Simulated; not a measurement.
## linear K chain: one chain at several levels of theory

Aim: how far do the period, the moment and the conductance of the linear K chain depend on the functional, the datasets and spin-orbit coupling, and at what cost?

Method: DFT PBE, plane waves, PAW; relaxation of a chain's period, in the first sound run; inputs show where later runs differ.

**1. The starting structure**

The cell holds 1 atom: 1 K. Cell: a = 7.500 Å, b = 7.500 Å, c = 3.776 Å, α = 90.0°, β = 90.0°, γ = 90.0°. Vacuum lies along a and b. The structure's axis is c.

Structure file:

```cif
data_structure
_symmetry_space_group_name_H-M 'P 1'
_symmetry_Int_Tables_number 1
_cell_length_a 7.5000
_cell_length_b 7.5000
_cell_length_c 3.7758
_cell_angle_alpha 90.000
_cell_angle_beta 90.000
_cell_angle_gamma 90.000
_cell_volume 212.39
loop_
_atom_site_label
_atom_site_type_symbol
_atom_site_fract_x
_atom_site_fract_y
_atom_site_fract_z
_atom_site_occupancy
K1 K 0.50000 0.50000 0.00000 1
```

**2. The relaxed wire, level PBE, cutoff 420 eV**

Band widths follow the bond lengths, so the chain is relaxed first. The atoms and the third cell vector are free; the box across stays fixed as vacuum. Moments are seeded so that a magnetic state can form if it lies lower. A Fermi-Dirac smearing is set since the result may be a metal. The pressure printed is a third of the stress's trace over the whole box, vacuum included; only the stress along the axis is relaxed.

Contents of input.yaml:

```yaml
crystal:
  lattice:
    - [7.5, 0.0, 0.0]
    - [0.0, 7.5, 0.0]
    - [0.0, 0.0, 3.7758]
  atoms:
    - { symbol: K, position: [0.5, 0.5, 0.0], spin: 0.5 }
magnetization:
  spin_polarized: true
kpoints:
  mp_grid: { grid: [1, 1, 22] }
scf:
  occupations: { method: fermi_dirac, width: 0.05 }
hamiltonian:
  xc: pbe
relax:
  cell: { fix: [a, b, alpha, beta, gamma] }
  max_steps: 60
```

Run with:

```bash
dft run input.yaml --threads 4 --pin off --max-ram 8192MiB --backend cpu --events-out ev --progress --plain --runs-dir out
```

Numbers of over 12 decimals in the logs are rounded to 6 here.

What it wrote:

```text
Engine: dft, aarch64-unknown-linux-gnu
Pseudopotentials: kind: paw
Pseudopotential: K, paw, valence charge 9, recommended cutoff 420 eV (normal), K.paw
Functional definition: PBE
  parameter kappa = 0.804
  parameter beta = 0.066725
  exchange = pbe_x(kappa = kappa, mu = beta*pi^2/3)
  correlation = pbe_c(beta = beta)
Crystal: 1 atoms, lattice volume = 212.389 Å³
Basis set: ecut = 420 eV, 4149 PW (Γ), exchange–correlation on 108×108×54 points (8 copies of the dense FFT grid, shifted against one another)
Bands: 9, of which v1, the nominal top of the filled ones, is band 5 counted from 1 (4 counted from 0)
Symmetry: 16 space group operations
Space group: P4/mmm (ITA 123), of the structure as read, at distance tolerance 6.0e-5 Å
Magnetic group: BNS 123.339 (UNI 999), of the structure as read, at distance tolerance 6.0e-5 Å
k-points: 12 of 22
Non-local potential: K, projectors of the file, l = 0: 3, l = 1: 2, l = 2: 2
PAW form: soft (Blöchl's): semilocal exchange-correlation on the pseudo side does not see the compensation charge
PAW one-centre angular grid: K, 110 points (default); XC on 64 Gauss nodes
Initial density: superposition of atomic densities (neutral atoms: chi_scale 0, normalization atom)
Starting moments: Σ|m| = 0.5 μB on 1 of 1 site
Initial wavefunctions: pseudopotential atomic-orbital guess
Functional: x = pbe(κ = 0.804, μ = 0.219515), c = pbe(β = 0.066725)
iter 1 solved again at ethr=2.47e-4 eV; its pass at ethr=3.10e-3 eV (dr2=2.22e-2 eV) is discarded
SCF iter   1: F=—  HF=-1537.465848 eV  |F-HF|=—  |Δ(HF+E_count)|=         —  Δρ=8.11e-3 (↑8.11e-3 ↓6.50e-3)  dr2=2.16e-2  dr2_m=1.03e-1  M=0.018 μB ∫|m|=0.029 μB  β_m=0.30  ethr=2.47e-4  ⟨swp⟩=1.0  Hψ=2079  notcnv=0
preconditioner: auto → none  [insulator: Δε(μ)=0.191 eV  Ē_g=2.931 eV  σ=0.050 eV  W_gap=0.74  n_scr=8 (ndim 8)  ℏωp=2.5 eV  f_vac=0.389  D(μ)=0.52/eV (n_scr^D=0)  ε∞_Penn≈1.8]
SCF iter   2: F=—  HF=-1537.491164 eV  |F-HF|=—  |Δ(HF+E_count)|=   2.53e-2  Δρ=5.53e-3 (↑5.53e-3 ↓4.87e-3)  dr2=8.03e-3  dr2_m=5.23e-2  M=0.013 μB ∫|m|=0.021 μB  β_m=0.30  ethr=2.41e-4  ⟨swp⟩=2.6  Hψ=365  notcnv=0
SCF iter   3: F=—  HF=-1537.507746 eV  |F-HF|=—  |Δ(HF+E_count)|=   1.66e-2  Δρ=3.84e-3 (↑3.55e-3 ↓3.84e-3)  dr2=1.02e-3  dr2_m=2.64e-2  M=0.009 μB ∫|m|=0.015 μB  β_m=0.30  ethr=8.92e-5  ⟨swp⟩=2.6  Hψ=421  notcnv=0
SCF iter   4: F=—  HF=-1537.515463 eV  |F-HF|=—  |Δ(HF+E_count)|=   7.72e-3  Δρ=2.62e-3 (↑2.62e-3 ↓2.62e-3)  dr2=2.29e-5  dr2_m=1.34e-2  M=0.006 μB ∫|m|=0.011 μB  β_m=0.30  ethr=1.14e-5  ⟨swp⟩=2.5  Hψ=382  notcnv=0
SCF iter   5: F=—  HF=-1537.518806 eV  |F-HF|=—  |Δ(HF+E_count)|=   3.34e-3  Δρ=1.88e-3 (↑1.88e-3 ↓1.86e-3)  dr2=9.91e-6  dr2_m=6.79e-3  M=0.005 μB ∫|m|=0.009 μB  β_m=0.30  ethr=2.54e-7  ⟨swp⟩=2.0  Hψ=326  notcnv=0
SCF iter   6: F=—  HF=-1537.520501 eV  |F-HF|=—  |Δ(HF+E_count)|=   1.69e-3  Δρ=1.33e-3 (↑1.33e-3 ↓1.33e-3)  dr2=5.79e-7  dr2_m=3.45e-3  M=0.003 μB ∫|m|=0.006 μB  β_m=0.30  ethr=1.10e-7  ⟨swp⟩=2.0  Hψ=328  notcnv=0
Mixer restart at iter 6: flushing history
spin-set hold released at iteration 6 (site moments contracting): the magnetisation degrees of freedom join the quasi-Newton model from the next iteration; the mixer history was flushed
SCF iter   7: F=—  HF=-1537.521343 eV  |F-HF|=—  |Δ(HF+E_count)|=   8.42e-4  Δρ=9.49e-4 (↑9.49e-4 ↓9.49e-4)  dr2=3.40e-7  dr2_m=1.75e-3  M=0.002 μB ∫|m|=0.005 μB  β_m=0.65  ethr=6.43e-9  ⟨swp⟩=2.9  Hψ=394  notcnv=0
SCF iter   8: F=—  HF=-1537.522203 eV  |F-HF|=—  |Δ(HF+E_count)|=   8.60e-4  Δρ=1.37e-5 (↑1.36e-5 ↓1.37e-5)  dr2=8.21e-9  dr2_m=3.62e-7  M=0.000 μB ∫|m|=0.001 μB  β_m=0.82  ethr=3.78e-9  ⟨swp⟩=3.0  Hψ=437  notcnv=0
SCF iter   9: F=—  HF=-1537.522187 eV  |F-HF|=—  |Δ(HF+E_count)|=   1.59e-5  Δρ=4.25e-6 (↑4.09e-6 ↓4.25e-6)  dr2=7.38e-10  dr2_m=3.38e-8  M=0.000 μB ∫|m|=0.000 μB  β_m=0.91  ethr=9.12e-11  ⟨swp⟩=4.2  Hψ=594  notcnv=0
SCF iter  10: F=—  HF=-1537.522187 eV  |F-HF|=—  |Δ(HF+E_count)|=   2.19e-7  Δρ=5.95e-7 (↑5.95e-7 ↓5.07e-7)  dr2=2.36e-10  dr2_m=5.77e-10  M=0.000 μB ∫|m|=0.000 μB  β_m=0.96  ethr=8.20e-12  ⟨swp⟩=3.5  Hψ=544  notcnv=0
SCF iter  11: F=—  HF=-1537.522187 eV  |F-HF|=—  |Δ(HF+E_count)|=   1.32e-8  Δρ=2.25e-7 (↑1.89e-7 ↓2.25e-7)  dr2=1.11e-10  dr2_m=6.48e-11  M=0.000 μB ∫|m|=0.000 μB  β_m=0.94  ethr=2.62e-12  ⟨swp⟩=3.1  Hψ=452  notcnv=0
SCF iter  12: F=-1537.522187 eV  HF=-1537.522187 eV  |F-HF|=6.80e-11  |Δ(HF+E_count)|=   1.92e-9  Δρ=5.33e-8 (↑3.51e-8 ↓5.33e-8)  dr2=1.01e-11  dr2_m=1.13e-12  M=0.000 μB ∫|m|=0.000 μB  ethr=1.23e-12  ⟨swp⟩=2.5  Hψ=434  notcnv=0
WARN: the starting moments were not kept: the SCF closed with an absolute magnetisation of 3.6e-6 μB, where they sum to 0.5 μB in size (1 site). That is at most 0.1 of that sum. Measured as dr2_m measures the in/out step, that magnetisation stands 4.6e-13 eV from none, at or under the dr2_threshold of 1.0e-7 eV: it is no larger than a step whose dr2_m would equal this threshold. The system may hold no moment; this SC [...]
SCF 1 converged in 12 iterations: F = -1537.522187 eV  dr2 = 1.01e-11
  greatest PAW one-centre occupation: 0.988 electrons in one spin orbital (limit 2), on the K atom at site 0 (counted from 0), in its partial waves of l = 0
relax step   1: F+E_penalty+E_count = -1537.52218738 eV  Δ(F+E_penalty+E_count) = +0.000e0 eV  max|allowed force component| = 0.000e0 eV/Å  Δτ_max = 0.0000 Å  P = -0.156 GPa  Ω = 212.389 Å³  fix = [a, b, alpha, beta, gamma]  reactions: a -0.552, b -0.552 GPa  (12 SCF iters, dr2 threshold 1.00e-7 eV, accepted)
Crystal: 1 atoms, lattice volume = 214.455 Å³
Basis set: ecut = 420 eV, 4189 PW (Γ), exchange–correlation on 108×108×54 points (8 copies of the dense FFT grid, shifted against one another)
Initial density: handed on by an earlier stage of this run
Starting moments: Σ|m| = 0.5 μB on 1 of 1 site; this step starts from the density that it was given
Initial wavefunctions: those handed on with the density
iter 1 solved again at ethr=1.67e-7 eV; its pass at ethr=3.10e-3 eV (dr2=1.51e-5 eV) is discarded
SCF iter   1: F=—  HF=-1537.529943 eV  |F-HF|=—  |Δ(HF+E_count)|=         —  Δρ=7.43e-5 (↑7.43e-5 ↓5.27e-5)  dr2=4.21e-6  dr2_m=7.70e-6  M=-0.000 μB ∫|m|=0.001 μB  β_m=0.30  ethr=1.67e-7  ⟨swp⟩=3.2  Hψ=2263  notcnv=0
preconditioner: auto → none  [insulator: Δε(μ)=0.262 eV  Ē_g=2.907 eV  σ=0.050 eV  W_gap=0.86  n_scr=8 (ndim 8)  ℏωp=2.5 eV  f_vac=0.280  D(μ)=0.46/eV (n_scr^D=0)  ε∞_Penn≈1.8]
[...]
SCF iter   5: F=-1537.557747 eV  HF=-1537.557747 eV  |F-HF|=8.18e-9  |Δ(HF+E_count)|=   1.52e-7  Δρ=6.63e-7 (↑5.79e-7 ↓6.63e-7)  dr2=2.55e-10  dr2_m=7.55e-10  M=-0.000 μB ∫|m|=0.000 μB  β_m=0.84  ethr=2.04e-10  ⟨swp⟩=2.0  Hψ=678  notcnv=0
iter 6 did not close the SCF: its close was put off for a magnetic moment that had not settled (scf_convergence_deferred on its scf_iter line)
SCF iter   6: F=-1537.557747 eV  HF=-1537.557747 eV  |F-HF|=1.32e-9  |Δ(HF+E_count)|=   1.14e-8  Δρ=2.03e-7 (↑2.03e-7 ↓1.96e-7)  dr2=7.37e-12  dr2_m=8.13e-11  M=-0.000 μB ∫|m|=0.000 μB  β_m=0.92  ethr=2.83e-12  ⟨swp⟩=1.0  Hψ=654  notcnv=0
SCF iter   7: F=-1537.557747 eV  HF=-1537.557747 eV  |F-HF|=6.39e-11  |Δ(HF+E_count)|=   2.18e-9  Δρ=3.72e-8 (↑3.72e-8 ↓3.54e-8)  dr2=3.10e-13  dr2_m=2.62e-12  M=-0.000 μB ∫|m|=0.000 μB  ethr=1.00e-12  ⟨swp⟩=1.0  Hψ=642  notcnv=0
the starting moments were not kept: the SCF closed with an absolute magnetisation of 5.8e-6 μB, where they sum to 0.5 μB in size (1 site). That is at most 0.1 of that sum. Measured as dr2_m measures the in/out step, that magnetisation stands 1.2e-12 eV from none, at or under the dr2_threshold of 1.0e-7 eV: it is no larger than a step whose dr2_m would equal this threshold.
SCF 3 converged in 7 iterations: F = -1537.557747 eV  dr2 = 3.10e-13
relax step   3: F+E_penalty+E_count = -1537.55774688 eV  Δ(F+E_penalty+E_count) = -2.778e-2 eV  max|allowed force component| = 0.000e0 eV/Å  Δτ_max = 0.0000 Å  P = -0.245 GPa  Ω = 224.809 Å³  energy of the carried Pulay correction = -1.572e-5 eV  fix = [a, b, alpha, beta, gamma]  reactions: a -0.518, b -0.518 GPa  (7 SCF iters, dr2 threshold 1.00e-7 eV, accepted)
[...]
relax step   4: F+E_penalty+E_count = -1537.57019171 eV  Δ(F+E_penalty+E_count) = -1.244e-2 eV  max|allowed force component| = 0.000e0 eV/Å  Δτ_max = 0.0000 Å  P = -0.298 GPa  Ω = 235.092 Å³  energy of the carried Pulay correction = -2.837e-5 eV  fix = [a, b, alpha, beta, gamma]  reactions: a -0.495, b -0.495 GPa  (7 SCF iters, dr2 threshold 1.00e-7 eV, accepted)
[...]
relax step   5: F+E_penalty+E_count = -1537.57177733 eV  Δ(F+E_penalty+E_count) = -1.586e-3 eV  max|allowed force component| = 0.000e0 eV/Å  Δτ_max = 0.0000 Å  P = -0.316 GPa  Ω = 239.321 Å³  energy of the carried Pulay correction = -3.348e-5 eV  fix = [a, b, alpha, beta, gamma]  reactions: a -0.486, b -0.486 GPa  (7 SCF iters, dr2 threshold 2.31e-8 eV, accepted)
[...]
relax step   6: F+E_penalty+E_count = -1537.57190552 eV  Δ(F+E_penalty+E_count) = -1.282e-4 eV  max|allowed force component| = 0.000e0 eV/Å  Δτ_max = 0.0000 Å  P = -0.322 GPa  Ω = 240.859 Å³  energy of the carried Pulay correction = -3.533e-5 eV  fix = [a, b, alpha, beta, gamma]  reactions: a -0.483, b -0.483 GPa  (6 SCF iters, accepted)
Basis set: ecut = 420 eV, 4679 PW (Γ), exchange–correlation on 108×108×60 points (8 copies of the dense FFT grid, shifted against one another)
Initial wavefunctions: pseudopotential atomic-orbital guess (no wavefunctions were taken with the density)
iter 1 solved again at ethr=1.80e-7 eV; its pass at ethr=3.10e-3 eV (dr2=1.62e-5 eV) is discarded
SCF iter   1: F=—  HF=-1537.572139 eV  |F-HF|=—  |Δ(HF+E_count)|=         —  Δρ=1.33e-5 (↑1.33e-5 ↓1.33e-5)  dr2=2.42e-7  dr2_m=1.46e-12  M=-0.000 μB ∫|m|=0.000 μB  β_m=0.30  ethr=1.80e-7  ⟨swp⟩=3.6  Hψ=2438  notcnv=0
preconditioner: auto → none  [insulator: Δε(μ)=0.207 eV  Ē_g=2.801 eV  σ=0.050 eV  W_gap=0.78  n_scr=10 (ndim 8)  ℏωp=2.4 eV  f_vac=0.271  D(μ)=0.74/eV (n_scr^D=0)  ε∞_Penn≈1.7]
SCF iter   2: F=—  HF=-1537.572079 eV  |F-HF|=—  |Δ(HF+E_count)|=   6.03e-5  Δρ=9.12e-6 (↑9.12e-6 ↓9.12e-6)  dr2=1.05e-7  dr2_m=9.46e-13  M=-0.000 μB ∫|m|=0.000 μB  β_m=0.58  ethr=2.69e-9  ⟨swp⟩=2.1  Hψ=288  notcnv=0
SCF iter   3: F=—  HF=-1537.572087 eV  |F-HF|=—  |Δ(HF+E_count)|=   7.93e-6  Δρ=1.01e-6 (↑1.01e-6 ↓1.01e-6)  dr2=1.29e-9  dr2_m=2.45e-13  M=-0.000 μB ∫|m|=0.000 μB  β_m=0.62  ethr=1.17e-9  ⟨swp⟩=2.7  Hψ=321  notcnv=0
SCF iter   4: F=—  HF=-1537.572087 eV  |F-HF|=—  |Δ(HF+E_count)|=   1.02e-7  Δρ=1.11e-7 (↑1.08e-7 ↓1.11e-7)  dr2=6.03e-11  dr2_m=5.54e-14  M=-0.000 μB ∫|m|=0.000 μB  β_m=0.77  ethr=1.44e-11  ⟨swp⟩=2.2  Hψ=292  notcnv=0
SCF iter   5: F=-1537.572087 eV  HF=-1537.572087 eV  |F-HF|=3.87e-12  |Δ(HF+E_count)|=   3.29e-8  Δρ=9.42e-9 (↑7.66e-9 ↓9.42e-9)  dr2=1.66e-12  dr2_m=7.77e-15  M=-0.000 μB ∫|m|=0.000 μB  ethr=1.00e-12  ⟨swp⟩=5.3  Hψ=721  notcnv=0
the starting moments were not kept: the SCF closed with an absolute magnetisation of 3.5e-7 μB, where they sum to 0.5 μB in size (1 site). That is at most 0.1 of that sum. Measured as dr2_m measures the in/out step, that magnetisation stands 4.3e-15 eV from none, at or under the dr2_threshold of 1.0e-11 eV: it is no larger than a step whose dr2_m would equal this threshold.
SCF 7 converged in 5 iterations: F = -1537.572087 eV  dr2 = 1.66e-12
relax step   7: F+E_penalty+E_count = -1537.57208708 eV  Δ(F+E_penalty+E_count) = -1.816e-4 eV  max|allowed force component| = 0.000e0 eV/Å  Δτ_max = 0.0000 Å  P = -0.320 GPa  Ω = 240.859 Å³  fix = [a, b, alpha, beta, gamma]  reactions: a -0.483, b -0.483 GPa  stress off target by 6.60e-3 GPa on what of the cell is left free  SCF on the basis re-selected at this cell (its energy is not comparable with the rows above)  (5 SCF iters)
basis re-selected at this cell: Δ(F+E_penalty+E_count) = -1.816e-4 eV, ΔP = +0.002 GPa vs the last step (what re-selecting the basis moved, of the pressure what is left beyond the Pulay correction that the steps carried, after the strain that the cell walked since its last selection, with what the two solves' SCF thresholds leave and, on support functions, any second-order correction that the steps lacked; it is no measure of the basis error at this ecutwfc). The dense FFT grid was sized anew with the basis: this SCF ran on 54×54×30 points, the steps before it on 54×54×27, so part of this shift can come from that change (see relax.cell in the input reference). [rest of the remark cut]
SCF converged after 5 iterations
Magnetization: -0.0000 μB (4.5000 up, 4.5000 down)
Absolute magnetization: 0.0000 μB (∫|ρ↑−ρ↓|, with the PAW one-centre terms)
Spin contamination: 0.0000 ħ² per cell (⟨S²⟩ above its minimum at these occupations)
Per-site moments (μB) at R_I (Å): [(-7.69772205301105e-8, 1.766297)]
Free energy (F): -1537.572087 eV
Harris-Foulkes:  -1537.572087 eV  (|F-HF|=3.87e-12)
Internal energy: -1537.565360 eV  (E = F + TS)
E sigma→0 (E₀):  -1537.568724 eV
Entropy (-TS):   -0.006727 eV (-6.727 meV/atom)
Fermi energy:    -1.464893 eV
--- Per-component energies (eV) ---
  E_band       = -174.564898
  E_kinetic    = 250.894113
  E_local      = -1054.072980  (includes V_loc(G=0)·N_el)
  E_nonlocal   = 13.000047
  E_hartree    = 403.181809
  E_xc         = -132.871562
  E_vxc        = -161.873341  (∫ρ·V_xc dr)
  E_paw        = -781.826820  (= ΣΔE_a)
  E_vpaw       = -28.876370  (= ΣTr[D̂ρ^β])
  E_aug_tail   = -0.000003  (compensation charges beyond the density's cutoff)
  E_ewald      = -235.869964
  E_smearing   = -0.006727  (= −TS)
  E_closure    = -0.000000  (closes the sum)
  Σ components = -1537.572087   (vs F -1537.572087, Δ=0.00e0)
--- Forces (eV/Å), atoms counted from 1 ---
  atom   1  K      0.00000000     0.00000000     0.00000000
  max |Σ_I F_I| component: 0.00e0 eV/Å
--- Stress (GPa, compression-positive) ---
       -0.482883       0.000000       0.000000
        0.000000      -0.482883       0.000000
        0.000000       0.000000       0.006604
  P = ⅓ Tr σ = -0.3197 GPa (-3.197 kbar)
--- Relaxed structure (6 steps of the walk, 6 accepted, 1 SCFs on fresh bases) ---
  F+E_penalty+E_count = -1537.57208708 eV   max|allowed force component| = 0.000e0 eV/Å   (the final SCF, on the basis selected at the relaxed cell)
  cell:  # Å, volume = 240.8587 Å³
    - [7.5, 0.0, 0.0]
    - [0.0, 7.5, 0.0]
    - [0.0, 0.0, 4.281933]
  atoms:
    - { symbol: K, position: [0.5, 0.5, 0.0] }
```

Elapsed: 11 s, on 4 threads of Arm Neoverse V2, shared host; peak memory 0.41 GiB; 29 s of CPU time.

Relaxation path:

| step | energy less that of the first step (eV) | largest force component (eV/Å) | pressure (GPa) | volume (Å³) |
| --- | --- | --- | --- | --- |
| 1 | 0.0000 | 0.0000 | -0.16 | 212.39 |
| 2 | -0.0078 | 0.0000 | -0.17 | 214.46 |
| 3 | -0.0356 | 0.0000 | -0.25 | 224.81 |
| 4 | -0.0480 | 0.0000 | -0.30 | 235.09 |
| 5 | -0.0496 | 0.0000 | -0.32 | 239.32 |
| 6 | -0.0497 | 0.0000 | -0.32 | 240.86 |
| 7* | -0.0499 | 0.0000 | -0.32 | 240.86 |

Relaxation steps marked * repeat the geometry before them on a plane-wave basis chosen anew for their cell, so energy and pressure can jump there.

| cell as run | before | after | change |
| --- | --- | --- | --- |
| c (Å) | 3.776 | 4.282 | +13.4 % |

The relaxed structure:

```
K
1.0
     7.50000    0.00000    0.00000
     0.00000    7.50000    0.00000
     0.00000    0.00000    4.28193
K
1
Cartesian
  3.7500 3.7500 0.0000
```

This step gave:

```
energy at zero smearing    : -1537.5687 eV
cell length along the wire : 4.282 Å
```

The cell's length comes to 4.282 Å with no moment. That is +13 % against the start, more than a small adjustment.

The cell grew by 13.4 % in its periodic edges.

(Continued in part 2 of 4.)

[Logs are printed without paths, hosts, clocks, repeated set-up lines and the standing remarks that a program may print on its own settings, such as how far it seeks lower states.]

[Hosts, paths, dates, database ids (printed as entryN), source tags and the programs' standing remarks are cut or masked in the printed files.]
